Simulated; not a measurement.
# I(V) of Au(100) / 4.5 Å vacuum / Fe(100), part 2 of 2

Aim: the current through Au(100) / 4.5 Å vacuum / Fe(100) against voltage, with the density solved under bias.

unnamed code; plane-wave DFT, PBE, PAW files, collinear spin; density and current solved under bias between two reservoirs (Landauer), atoms on ideal sites.

So far: The structure; Current against voltage.

**2. Current against voltage (continued)**

Table of Hartree potential energy less that at 0 V, planar mean by z:

```csv
z (Å),0.3 V (eV),-0.3 V (eV),0.6 V (eV),-0.6 V (eV)
2.5,0.0657,-0.0695,0.132,-0.137
5.0,0.132,-0.135,0.264,-0.267
7.5,0.149,-0.148,0.300,-0.299
10.0,0.148,-0.148,0.298,-0.298
12.5,0.146,-0.146,0.291,-0.296
15.0,0.142,-0.143,0.283,-0.289
17.5,0.138,-0.140,0.276,-0.281
20.0,0.137,-0.138,0.274,-0.279
22.5,0.135,-0.137,0.270,-0.274
25.0,0.136,-0.138,0.270,-0.277
27.5,0.134,-0.137,0.266,-0.275
30.0,0.133,-0.136,0.264,-0.274
32.5,-0.0439,0.0579,-0.0916,0.142
35.0,-0.118,0.125,-0.248,0.260
37.5,-0.138,0.138,-0.273,0.274
40.0,-0.142,0.142,-0.282,0.280
42.5,-0.144,0.143,-0.284,0.283
45.0,-0.145,0.144,-0.287,0.286
47.5,-0.145,0.146,-0.289,0.290
50.0,-0.147,0.148,-0.292,0.294
52.5,-0.148,0.149,-0.294,0.296
55.0,-0.149,0.149,-0.295,0.297
57.5,-0.150,0.150,-0.298,0.299
60.0,-0.100,0.101,-0.200,0.201
62.5,-0.0322,0.0309,-0.0639,0.0627
```

Spin density in the ca plane at fractional y = 0.500, with atoms of Au and Fe within 0.2 Å of it.

Values in e/Å³, 5 rows by 16 columns, each cell a mean:
```
0.0 0.0 0.0 0.0 0.0 0.0 0.0 0.0 0.0 0.0 0.1 0.0 0.0 0.0 0.0 0.0
0.0 0.0 0.0 0.0 0.0 0.0 0.0 0.0 0.0 0.2 1.4 0.0 0.2 1.1 0.0 0.4
0.0 0.0 0.0 0.0 0.0 0.0 0.0 0.0 0.0 0.4 3.8 0.1 0.6 2.8 0.0 1.2
0.0 0.0 0.0 0.0 0.0 0.0 0.0 0.0 0.0 0.1 0.6 0.0 0.1 0.4 0.0 0.2
0.0 0.0 0.0 0.0 0.0 0.0 0.0 0.0 0.0 0.0 0.0 0.0 0.0 0.0 0.0 0.0
```
Columns run along c (16.0 Å, from fractional 0.37 to 0.62 of the cell), rows up along a (2.9 Å). Atoms in or near the plane, at fractional coordinates: Au at (0.40, 0.50), Au at (0.46, 0.50), Fe at (0.53, 0.50), Fe at (0.58, 0.50), Fe at (0.62, 0.50).

Valence density in the ca plane at fractional y = 0.500, with atoms of Au and Fe within 0.2 Å of it. It is the smooth field of the valence electrons, not physical close to the nuclei.

Values in e/Å³, 5 rows by 16 columns, each cell a mean:
```
 0  1  0  0  0  1  0  0  0  0  0  0  0  0  0  0
 0  5  3  0  0  4  4  0  0  1  7  0  1  6  0  3
 0  9  5  0  0  8  6  0  0  1 18  1  3 16  0  7
 0  3  2  0  0  3  2  0  0  0  3  0  1  2  0  1
 0  0  0  0  0  0  0  0  0  0  0  0  0  0  0  0
```
Columns run along c (16.0 Å, from fractional 0.37 to 0.62 of the cell), rows up along a (2.9 Å). Atoms in or near the plane, at fractional coordinates: Au at (0.40, 0.50), Au at (0.46, 0.50), Fe at (0.53, 0.50), Fe at (0.58, 0.50), Fe at (0.62, 0.50).

Electrostatic potential energy in the ca plane at fractional y = 0.500, with atoms of Au and Fe within 0.2 Å of it. With pseudopotentials it is smooth inside the atoms' cores, unlike the true potential.

Ten even steps from '0' (-37 eV) to '9' (18 eV), each cell a mean:
```
99998889999999988899999999998999999999999999
99864468999999743589999999865689998656899986
99720026999998400158999998620158986202699851
99610005899997200048999998500038984000489830
99610015899997200048999998510048985000589840
99842147999998521379999999742369997424799973
99987689999999876799999999987899999878999998
99999999999999999999999999999999999999999999
```
Columns run along c (16.0 Å, from fractional 0.37 to 0.62 of the cell; values clipped at the 3rd and 97th percentile), rows up along a (2.9 Å). Atoms in or near the plane, at fractional coordinates: Au at (0.40, 0.50), Au at (0.46, 0.50), Fe at (0.53, 0.50), Fe at (0.58, 0.50), Fe at (0.62, 0.50).

The biased cycles converged, and the potential of a lead differs from one period to the next by at most 182 meV, more than the few hundredths of an eV wanted.

By hand: at 0.6 V the transmission averages 0.0981 per spin between −V/2 and V/2, so I ≈ G0 T V = 7.748×10⁻⁵ S × 0.0981 × 0.6 V = 4.6e-6 A, against 4.6e-6 A from the program's sum.

**3. Slope of the curve**

This step: plane-wave DFT, PBE, PAW files, collinear spin; density and current solved under bias between two reservoirs (Landauer), differences of the sweep.

The dI/dV by differences by bias:

```csv
bias (V),dI/dV by differences (G0 a cell)
-0.450,0.0989
-0.150,0.0820
0.150,0.0981
0.450,0.0994
```

Rectification, by row:

```csv
|V| (V),I(+V) / |I(-V)|
0.3,1.196
0.6,1.091
```

**4. The same junction, with changed settings**

A repeat with other settings, which the program refuses.

This step: plane-wave DFT, PBE, PAW files, collinear spin; density and current solved under bias between two reservoirs (Landauer), atoms on ideal sites; changed: output.current_voltage.temperature = 150.0, output.current_voltage.kmesh = [7, 7].

The input, input.yaml:

```yaml
crystal:
  lattice:
    - [2.8837582304, 0.0, 0.0]
    - [0.0, 2.8837582304, 0.0]
    - [0.0, 0.0, 63.5887171887]
  atoms:
    - { symbol: Au, position: [0.0, 0.0, 0.110082422] }
    - { symbol: Au, position: [0.5, 0.5, 0.1421498247] }
    - { symbol: Au, position: [0.0, 0.0, 0.1742172274] }
    - { symbol: Au, position: [0.5, 0.5, 0.20628463] }
    - { symbol: Au, position: [0.0, 0.0, 0.2383520327] }
    - { symbol: Au, position: [0.5, 0.5, 0.2704194354] }
    - { symbol: Au, position: [0.0, 0.0, 0.3024868381] }
    - { symbol: Au, position: [0.5, 0.5, 0.3345542408] }
    - { symbol: Au, position: [0.0, 0.0, 0.3666216434] }
    - { symbol: Au, position: [0.5, 0.5, 0.3986890461] }
    - { symbol: Au, position: [0.0, 0.0, 0.4307564488] }
    - { symbol: Au, position: [0.5, 0.5, 0.4628238515] }
    - { symbol: Fe, position: [0.5, 0.5, 0.5335911228], spin: 3.0 }
    - { symbol: Fe, position: [0.0, 0.0, 0.5558615262], spin: 3.0 }
    - { symbol: Fe, position: [0.5, 0.5, 0.5781319297], spin: 3.0 }
    - { symbol: Fe, position: [0.0, 0.0, 0.6004023331], spin: 3.0 }
    - { symbol: Fe, position: [0.5, 0.5, 0.6226727366], spin: 3.0 }
    - { symbol: Fe, position: [0.0, 0.0, 0.64494314], spin: 3.0 }
    - { symbol: Fe, position: [0.5, 0.5, 0.6672135435], spin: 3.0 }
    - { symbol: Fe, position: [0.0, 0.0, 0.6894839469], spin: 3.0 }
    - { symbol: Fe, position: [0.5, 0.5, 0.7117543504], spin: 3.0 }
    - { symbol: Fe, position: [0.0, 0.0, 0.7340247538], spin: 3.0 }
    - { symbol: Fe, position: [0.5, 0.5, 0.7562951573], spin: 3.0 }
    - { symbol: Fe, position: [0.0, 0.0, 0.7785655607], spin: 3.0 }
    - { symbol: Fe, position: [0.5, 0.5, 0.8008359642], spin: 3.0 }
    - { symbol: Fe, position: [0.0, 0.0, 0.8231063676], spin: 3.0 }
    - { symbol: Fe, position: [0.5, 0.5, 0.8453767711], spin: 3.0 }
    - { symbol: Fe, position: [0.0, 0.0, 0.8676471745], spin: 3.0 }
    - { symbol: Fe, position: [0.5, 0.5, 0.889917578], spin: 3.0 }
magnetization:
  spin_polarized: true
kpoints:
  mp_grid: { grid: [7, 7, 1] }
hamiltonian:
  xc: pbe
scf:
  occupations: { method: fermi_dirac, width: 0.1 }
  max_iter: 80
output:
  current_voltage:
    leads: [[5, 7], [19, 21]]
    bias: [0.3, -0.3, 0.6, -0.6]
    kmesh: [7, 7]
    de: 0.036
    electrode_ends: [11, 12]
    temperature: 150.0
  write_potential: true
  write_density: true
  volumetric_format: npy
```

Command:

```bash
$ dft run input.yaml --threads 4 --pin off --max-ram 15360MiB --backend cpu --events-out ev --progress --plain --runs-dir out
```

Numbers of over 12 decimals in the logs are rounded to 6 here.

Output:

```text
Error: inconsistent input (output.current_voltage.de, output.current_voltage.temperature): de is over the widest step at this temperature, 0.0193 eV: lower de, or raise temperature
```

Run time: 0.06 s. Hardware: 4 threads of Arm Neoverse V2, shared host; peak memory 0.073 GiB.

The input was rejected at the start.

The program's message: “Error: inconsistent input (output.current_voltage.de, output.current_voltage.temperature): de is over the widest step at this temperature, 0.0193 eV: lower de, or raise temperature”

**5. What came out**

| Quantity | Value |
| --- | --- |
| conductance at 0 V | 8.3e13 S/m² |
| current density at -0.6 V | -5.06e13 A/m² |
| current density at -0.3 V | -2.29e13 A/m² |
| current density at 0.3 V | 2.74e13 A/m² |
| current density at 0.6 V | 5.52e13 A/m² |
| voltage drop at 0.6 V | 0.557 V |

**Reading.** The junction passes 5.5e13 A/m² at 0.6 V and has a conductance of 8.3e13 S/m² at 0 V. With 0.089 G0 per surface cell the junction lies between tunnelling and contact. 92.8 % of the bias falls between the cuts in the two leads at 0.6 V, the rest at the reservoirs. From 0.3 to 0.6 V in size, I/V changes by a factor of 1.0 on the positive branch (near linear) and 1.1 on the negative one (near linear). At ±0.6 V the two directions differ by 9.1 % (0.68 % on the half mesh), too little to show a rectification. The leads' potential fails to repeat by up to 182 meV, more than the few hundredths of an eV wanted. On every other k-point the current differs by up to 12 % (at 0.6 V), so the mesh isn't converged. Spin-orbit coupling is left out, which matters for Au. One magnetic start was tried, and the two spins conduct in parallel without mixing. Fe(100) is stretched by 0.60 % in plane to fit Au(100), at its own atomic volume.

[Logs are printed without paths, hosts, clocks, repeated set-up lines and the standing remarks that a program may print on its own settings, such as how far it seeks lower states.]

[Hosts, paths, dates, database ids (printed as entryN), source tags and the programs' standing remarks are cut or masked in the printed files.]
